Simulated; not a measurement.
## The gap of ZnCdTeSe (zincblende [001] superlattice): a ladder of methods and an error budget

Aim: a best estimate of the quasiparticle gap of ZnCdTeSe (zincblende [001] superlattice), with each correction and its cost laid out.

Main program and level: unnamed code; density functionals, hybrids, G0W0, plane waves, PAW.

Report form: the programs' logs are mostly left out.

## (1) Starting point

The cell holds 16 atoms: 4 Cd, 4 Se, 4 Zn and 4 Te. Its edges and angles: a = 4.248 Å, b = 4.238 Å, c = 23.997 Å, α = 90.0°, β = 90.0°, γ = 90.0°. It derives from CdSe. Regions: CdSe, 8 atoms (4 Cd and 4 Se); ZnTe, 8 atoms (4 Zn and 4 Te). The structure's axis is c.

The structure was relaxed with LDA. The runs that relaxed it are not among those shown. Spin-orbit coupling is left out unless a step names it. The default PAW set here is soft_2. Its files were made with PBE.

## (2) LDA bands

Levels along a band path, at the cheap level, show where the edges lie and whether the meshes to come will hold them.

This step: DFT, LDA, plane waves, PAW.

Input file input.yaml:

```yaml
crystal:
  lattice:
    - [4.2477516389, 0.0, 0.0]
    - [0.0, 4.2384241086, 0.0]
    - [0.0, 0.0, 23.9974504497]
  atoms:
    - { symbol: Cd, position: [0.0, 0.0, 0.0346465695] }
    - { symbol: Se, position: [0.5, 0.0, 0.097386858] }
    - { symbol: Cd, position: [0.5, 0.5, 0.1604098875] }
    - { symbol: Se, position: [0.0, 0.5, 0.2228865684] }
    - { symbol: Cd, position: [0.0, 0.0, 0.2857756091] }
    - { symbol: Se, position: [0.5, 0.0, 0.3482697111] }
    - { symbol: Cd, position: [0.5, 0.5, 0.4111120699] }
    - { symbol: Se, position: [0.0, 0.5, 0.4740668604] }
    - { symbol: Zn, position: [0.0, 0.0, 0.5266492238] }
    - { symbol: Te, position: [0.5, 0.0, 0.5885479153] }
    - { symbol: Zn, position: [0.5, 0.5, 0.6507445728] }
    - { symbol: Te, position: [0.0, 0.5, 0.7129711919] }
    - { symbol: Zn, position: [0.0, 0.0, 0.7754138374] }
    - { symbol: Te, position: [0.5, 0.0, 0.8376144462] }
    - { symbol: Zn, position: [0.5, 0.5, 0.9001038283] }
    - { symbol: Te, position: [0.0, 0.5, 0.9618497267] }
kpoints:
  mp_grid: { grid: [6, 6, 2] }
  band_path:
    path:
      - [[0.0, 0.0, 0.0], [0.5, 0.0, 0.0], [0.5, 0.5, 0.0], [0.0, 0.5, 0.0], [0.0, 0.0, 0.0], [0.0, 0.0, 0.5], [0.5, 0.0, 0.5], [0.5, 0.5, 0.5], [0.0, 0.5, 0.5], [0.0, 0.0, 0.5]]
      - [[0.5, 0.0, 0.0], [0.5, 0.0, 0.5]]
      - [[0.0, 0.5, 0.0], [0.0, 0.5, 0.5]]
      - [[0.5, 0.5, 0.0], [0.5, 0.5, 0.5]]
    npoints: 10
hamiltonian:
  xc: lda
scf:
  occupations: { method: fermi_dirac, width: 0.02 }
  n_extra_bands: 9
output:
  eigenvalues: true
  write_density: true
  write_potential: true
  elf: true
  volumetric_format: npy
```

Started as:

```console
> dft run input.yaml --threads 3 --pin off --max-ram 92160MiB --backend cuda --events-out ev --progress --plain --runs-dir out --devices 1 --max-vram 13GiB
```

Elapsed: 18 s, on 1 × NVIDIA H100 80GB HBM3 (shared by 6 runs) with 3 threads of AMD EPYC 7R13 (Zen 3), shared host; peak memory 1.7 GiB.

Numbers from this step:

```
filled bands         : 128
gap                  : 0.4782 eV
valence top at       : Γ
conduction bottom at : Γ
least direct gap     : 0.4782 eV
```

The gap is direct, at Γ.

The electronic bands at the labelled points (eV, zero at the top of the highest nominally filled band):

| point | band 125 | band 126 | band 127 | band 128 | band 129 | band 130 | band 131 | band 132 |
| --- | --- | --- | --- | --- | --- | --- | --- | --- |
| Γ | -0.56 | -0.25 | -0.11 | 0.00 | 0.48 | 1.82 | 2.00 | 2.19 |
| halfway | -0.71 | -0.64 | -0.58 | -0.15 | 1.68 | 1.78 | 2.41 | 2.52 |
| X | -0.97 | -0.97 | -0.94 | -0.44 | 1.62 | 1.74 | 2.43 | 2.54 |
| halfway | -1.79 | -1.73 | -1.63 | -1.56 | 2.77 | 2.84 | 2.88 | 2.94 |
| S | -2.38 | -2.37 | -2.37 | -2.31 | 2.29 | 2.30 | 2.48 | 2.53 |
| halfway | -1.80 | -1.79 | -1.65 | -1.60 | 2.75 | 2.86 | 2.89 | 2.94 |
| Y | -0.99 | -0.99 | -0.96 | -0.91 | 1.71 | 1.74 | 2.50 | 2.53 |
| halfway | -0.69 | -0.65 | -0.61 | -0.31 | 1.68 | 1.85 | 2.53 | 2.57 |
| Γ | -0.56 | -0.25 | -0.11 | 0.00 | 0.48 | 1.82 | 2.00 | 2.19 |
| halfway | -0.50 | -0.45 | -0.12 | -0.01 | 0.67 | 1.55 | 2.13 | 2.18 |
| Z | -0.47 | -0.46 | -0.14 | -0.02 | 0.90 | 1.30 | 2.15 | 2.18 |
| halfway | -0.85 | -0.74 | -0.55 | -0.15 | 1.71 | 1.90 | 2.20 | 2.46 |
| U | -0.97 | -0.97 | -0.94 | -0.44 | 1.73 | 1.92 | 2.10 | 2.13 |
| halfway | -1.75 | -1.74 | -1.63 | -1.56 | 2.77 | 2.88 | 2.96 | 3.02 |
| R | -2.41 | -2.40 | -2.40 | -2.33 | 2.45 | 2.46 | 2.52 | 2.58 |
| halfway | -1.77 | -1.76 | -1.64 | -1.59 | 2.75 | 2.90 | 2.98 | 3.03 |
| T | -0.99 | -0.99 | -0.96 | -0.91 | 1.87 | 1.93 | 2.06 | 2.09 |
| halfway | -0.82 | -0.69 | -0.59 | -0.32 | 1.71 | 1.97 | 2.25 | 2.50 |
| Z | -0.47 | -0.46 | -0.14 | -0.02 | 0.90 | 1.30 | 2.15 | 2.18 |
| jump to X | -0.97 | -0.97 | -0.94 | -0.44 | 1.62 | 1.74 | 2.43 | 2.54 |
| halfway | -0.97 | -0.97 | -0.94 | -0.44 | 1.67 | 1.81 | 2.25 | 2.28 |
| U | -0.97 | -0.97 | -0.94 | -0.44 | 1.73 | 1.92 | 2.10 | 2.13 |
| jump to Y | -0.99 | -0.99 | -0.96 | -0.91 | 1.71 | 1.74 | 2.50 | 2.53 |
| halfway | -0.99 | -0.99 | -0.96 | -0.91 | 1.77 | 1.80 | 2.26 | 2.26 |
| T | -0.99 | -0.99 | -0.96 | -0.91 | 1.87 | 1.93 | 2.06 | 2.09 |
| jump to S | -2.38 | -2.37 | -2.37 | -2.31 | 2.29 | 2.30 | 2.48 | 2.53 |

Electrostatic potential energy in the ca plane at fractional y = 0.000, with atoms of Cd and Se and Zn and Te within 0.2 Å of it. With pseudopotentials it is smooth inside the atoms' cores, unlike the true potential.

Values in eV, 6 rows by 16 columns, each cell a mean:
```
  6 -17  -7  11  12  12   3 -22   0  11  12  12   2 -23   1  11
 11   4   2  -1  11  12  10   5  -1  -1  11  12  10   5  -2  -1
 12  11  -4  -5   5  12  12   8   2   3   8  12  12   8   2   2
 12  10  -3  -7   7  12  12   8  -1   0   8  12  12   8  -1  -1
 10  -2   1   5  11  12   9  -2   1   3  11  12   9  -2   1   3
  5 -20  -9  11  12  12   0 -26  -3  11  12  12  -1 -26  -1  11
```
Columns run along c (16.0 Å, from fractional 0.22 to 0.89 of the cell; values clipped at the 3rd and 97th percentile), rows up along a (4.2 Å). Atoms in or near the plane, at fractional coordinates: Cd at (0.29, 0.00), Se at (0.35, 0.50), Zn at (0.53, 0.00), Te at (0.59, 0.50), Zn at (0.78, 0.00), Te at (0.84, 0.50).

Valence density in the ca plane at fractional y = 0.000, with atoms of Cd and Se and Zn and Te within 0.2 Å of it. It is the smooth field of the valence electrons, not physical close to the nuclei.

Values in e/Å³, 6 rows by 16 columns, each cell a mean:
```
 0  0  6  5  0  0  0  0  6  1  0  0  0  0  6  1
 0  0  0  1  1  0  0  0  0  1  1  0  0  0  0  1
 0  0  0  1 15  1  0  0  0  3  8  0  0  0  0  3
 0  0  0  1  8  0  0  0  0  2  5  0  0  0  0  2
 0  0  1  1  0  0  0  0  0  0  0  0  0  0  0  0
 0  0  9  7  0  0  0  0 12  2  0  0  0  0 12  2
```
Columns run along c (16.0 Å, from fractional 0.17 to 0.83 of the cell), rows up along a (4.2 Å). Atoms in or near the plane, at fractional coordinates: Cd at (0.29, 0.00), Se at (0.35, 0.50), Zn at (0.53, 0.00), Te at (0.59, 0.50), Zn at (0.78, 0.00).

## (3) LDA+SOC

The many-body steps leave out spin-orbit coupling, so its effect is taken from a two-component run, with twice the bands.

This step: DFT, LDA with spin-orbit coupling, plane waves, PAW.

input.yaml, the sections that differ from step 2:

```yaml
kpoints:
  mp_grid: { grid: [6, 6, 2] }
  band_path:
    path:
      - [0.0, 0.0, 0.0]
      - [0.5, 0.0, 0.0]
      - [0.5, 0.5, 0.0]
      - [0.0, 0.5, 0.0]
      - [0.0, 0.0, 0.5]
      - [0.5, 0.0, 0.5]
      - [0.5, 0.5, 0.5]
      - [0.0, 0.5, 0.5]
    npoints: 1
scf:
  occupations: { method: fermi_dirac, width: 0.02 }
  n_extra_bands: 18
magnetization:
  noncollinear: true
  spin_orbit: true
output:
  eigenvalues: true
# crystal, hamiltonian: as in step 2
```

It took 37 s on 1 × NVIDIA H100 80GB HBM3 (shared by 6 runs) with 3 threads; peak memory 1.8 GiB.

Numbers from this step:

| Quantity | Value |
| --- | --- |
| gap | 0.2800 eV |
| valence top at | Γ |
| conduction bottom at | Γ |
| least direct gap | 0.2800 eV |

The gap stands −0.20 eV against LDA.

## (4) HSE06

HSE06 mixes in a quarter of exact exchange at short range. Exchange couples all pairs of k points, which makes a full band path dear, so levels are read on the mesh and at chosen points.

This step: DFT, HSE06, plane waves, PAW.

Changes to input.yaml since step 3:

```diff
@@ -23,3 +23,3 @@
 kpoints:
-  mp_grid: { grid: [6, 6, 2] }
+  mp_grid: { grid: [4, 4, 1] }
   band_path:
@@ -36,9 +36,6 @@
 hamiltonian:
-  xc: lda
+  xc: hse06
 scf:
-  occupations: { method: fermi_dirac, width: 0.02 }
-  n_extra_bands: 18
-magnetization:
-  noncollinear: true
-  spin_orbit: true
+  occupations: { method: fixed }
+  n_extra_bands: 9
 output:
```

Elapsed: 2.7 min, on 1 × NVIDIA H100 80GB HBM3 (shared by 6 runs) with 3 threads; peak memory 2.3 GiB; 4.8 min of CPU time.

This step gave:

* gap: 1.560 eV
* valence top at: Γ
* conduction bottom at: Γ
* least direct gap: 1.560 eV

The gap stands +1.08 eV against LDA.

## (5) G0W0, 4×4×2 mesh, 326 empty bands, screening to 48 eV

Now the one-shot GW correction: screening in the RPA, then the self-energy of the levels asked for.

This step: G0W0 on LDA, plane waves, PAW.

Changes to input.yaml since step 4:

```diff
@@ -23,20 +23,12 @@
 kpoints:
-  mp_grid: { grid: [4, 4, 1] }
-  band_path:
-    path:
-      - [0.0, 0.0, 0.0]
-      - [0.5, 0.0, 0.0]
-      - [0.5, 0.5, 0.0]
-      - [0.0, 0.5, 0.0]
-      - [0.0, 0.0, 0.5]
-      - [0.5, 0.0, 0.5]
-      - [0.5, 0.5, 0.5]
-      - [0.0, 0.5, 0.5]
-    npoints: 1
+  mp_grid: { grid: [4, 4, 2] }
 hamiltonian:
-  xc: hse06
+  xc: lda
 scf:
   occupations: { method: fixed }
-  n_extra_bands: 9
-output:
-  eigenvalues: true
+gw:
+  n_empty_bands: 326
+  ecut_chi: 48
+  qp_bands: [v4, c4]
+  qp_kpoints: band_edges
+  screening: { model: contour_deformation }
```

Wall time 3.2 min (1 × NVIDIA H100 80GB HBM3 (shared by 6 runs) with 3 threads); peak memory 3 GiB; 4.3 min of CPU time.

This step gave:

```
bands summed                                 : 454
RPA ε∞ on this mesh (eigenvalues)            : 13.18, 18.43, 22.71
plane waves in the screening matrix          : 343
G0W0 gap on the mesh                         : 1.408 eV
k of the valence top                         : 0, 0, 0
k of the conduction bottom                   : 0, 0, 0
starting gap on the mesh                     : 0.4735 eV
least direct G0W0 gap on the computed points : 1.408 eV
```

The gap on the mesh goes from 0.47 eV to 1.41 eV, a correction of +0.93 eV. Between the two edge states, bare exchange in place of the xc potential would open the gap by 5.55 eV, and correlation takes back 4.61 eV.

## (6) G0W0, 4×4×2 mesh, 1289 empty bands, screening to 120 eV

Bands and screening cutoff are moved together, since each hides the error of the other.

Changes to input.yaml since step 5:

```diff
@@ -29,4 +29,4 @@
 gw:
-  n_empty_bands: 326
-  ecut_chi: 48
+  n_empty_bands: 1289
+  ecut_chi: 120.0
   qp_bands: [v4, c4]
```

Run time: 7.5 min. Hardware: 1 × NVIDIA H100 80GB HBM3 (shared by 6 runs) with 3 threads; peak memory 11 GiB.

This step gave:

- bands summed: 1417
- RPA ε∞ on this mesh (eigenvalues): 13.14, 18.40, 22.67
- plane waves in the screening matrix: 1303
- q-points in the mesh: 32
- G0W0 gap on the mesh: 1.284 eV
- k of the valence top: 0, 0, 0
- k of the conduction bottom: 0, 0, 0
- starting gap on the mesh: 0.4735 eV
- Z at the valence top: 0.7464
- Z at the conduction bottom: 0.7725
- least direct G0W0 gap on the computed points: 1.284 eV

Against the run with 4×4×2 mesh, 326 empty bands, screening to 48 eV, the gap moves by −0.12 eV.

Limits: finite bands, cutoff and mesh; no spin-orbit coupling; coarse k mesh. v1 is the top filled band, c1 the lowest empty one. Levels before and after the correction, in eV, zero at the valence-band top of each column:

|  | conduction bottom | valence top |
| --- | --- | --- |
| Kohn-Sham | 0.47 | 0.00 |
| G0W0 | 1.28 | 0.00 |

|  | level | occupation | energy (eV) |
| --- | --- | --- | --- |
| Kohn-Sham | Γ v4 | 2 | -0.559 |
| Kohn-Sham | Γ v3 | 2 | -0.253 |
| Kohn-Sham | Γ v2 | 2 | -0.110 |
| Kohn-Sham | Γ v1 | 2 | 0.000 |
| Kohn-Sham | Γ c1 | 0 | 0.473 |
| Kohn-Sham | Γ c2 | 0 | 1.812 |
| Kohn-Sham | Γ c3 | 0 | 1.991 |
| Kohn-Sham | Γ c4 | 0 | 2.176 |
| G0W0 | Γ v4 | 2 | -0.587 |
| G0W0 | Γ v3 | 2 | -0.208 |
| G0W0 | Γ v2 | 2 | -0.125 |
| G0W0 | Γ v1 | 2 | 0.000 |
| G0W0 | Γ c1 | 0 | 1.284 |
| G0W0 | Γ c2 | 0 | 2.562 |
| G0W0 | Γ c3 | 0 | 2.786 |
| G0W0 | Γ c4 | 0 | 2.891 |

How the two edges are built up, in eV (the quasiparticle level is the starting level plus Σx plus Σc less Vxc):

| run | edge | start | Σx | Σc | Vxc | Z | QP |
| --- | --- | --- | --- | --- | --- | --- | --- |
| 454 bands | valence top | 7.78 | -19.02 | 1.88 | -17.18 | 0.75 | 7.82 |
| 454 bands | conduction bottom | 8.26 | -10.51 | -2.73 | -14.22 | 0.77 | 9.23 |
| 1417 bands | valence top | 7.78 | -19.02 | 1.47 | -17.18 | 0.75 | 7.41 |
| 1417 bands | conduction bottom | 8.26 | -10.51 | -3.27 | -14.22 | 0.77 | 8.70 |

## (7) The ladder

Times are wall times on 1 × NVIDIA H100 80GB HBM3 (shared by 6 runs) with 3 threads of AMD EPYC 7R13 (Zen 3), shared host, good to a factor of about two. G0W0 rows are gaps on the mesh, lowered by the amount that the mesh misses the start's edges, a rough step that assumes the same correction there.

| level | gap (eV) | least direct gap (eV) | time |
| --- | --- | --- | --- |
| LDA | 0.48 | 0.48 | 18 s |
| LDA+SOC | 0.28 | 0.28 | 37 s |
| HSE06 | 1.56 | 1.56 | 2.7 min |
| G0W0@LDA (326 empty bands) | 1.41 | - | 3.2 min |
| G0W0@LDA (1289 empty bands) | 1.28 | - | 7.5 min |

## (8) Adding up the best estimate

| term | eV | running total (eV) |
| --- | --- | --- |
| G0W0 on the mesh, top rung | 1.284 | 1.284 |
| to the limit, by a line in one over the bands through the two top rungs | −0.059 | 1.225 |
| spin-orbit change, from LDA | −0.198 | 1.027 |

## (9) Summary of results

* LDA gap: 0.48 eV, direct
* HSE06: 1.56 eV
* G0W0, top rung on the mesh: 1.28 eV
* best estimate, G0W0@LDA with spin-orbit change: 1.03 eV
* GW settings of the top rung: 4×4×2 mesh, 1289 empty bands, screening to 120 eV
* known limits: one-shot GW, static lattice; one k mesh, untested; coarse k mesh

**Reading.** The best estimate for G0W0@LDA is 1.03 eV, direct on the mesh, against 0.28 eV at the start (both with spin-orbit coupling). The limit rests on the two highest rungs, unchecked by another pair. Among the functionals HSE06 comes nearest: +0.34 eV from the estimate without its spin-orbit term (1.23 eV). All runs took 14 min, 75 % of it in G0W0. The 4×4×2 mesh is coarse for this cell (its supercell is 17 Å along the shortest edge). The RPA ε∞ on it, from the LDA start, is 13.14, 18.40 and 22.67; such meshes misread the long-range screening, most where the gap is narrow.

[Paths, hosts, dates, memory and timing lines, banners, echoed tables and standing remarks are left out of the program output.]

[Logs are printed without paths, hosts, clocks, repeated set-up lines and the standing remarks that a program may print on its own settings, such as how far it seeks lower states.]

[Runs of the session that timed out or met a known fault of the program may be left out.]

[Cells called generated may have been cut or substituted from an entry of the Crystallography Open Database or the Materials Project.]

[Hosts, paths, dates, database ids (printed as entryN), source tags and the programs' standing remarks are cut or masked in the printed files.]
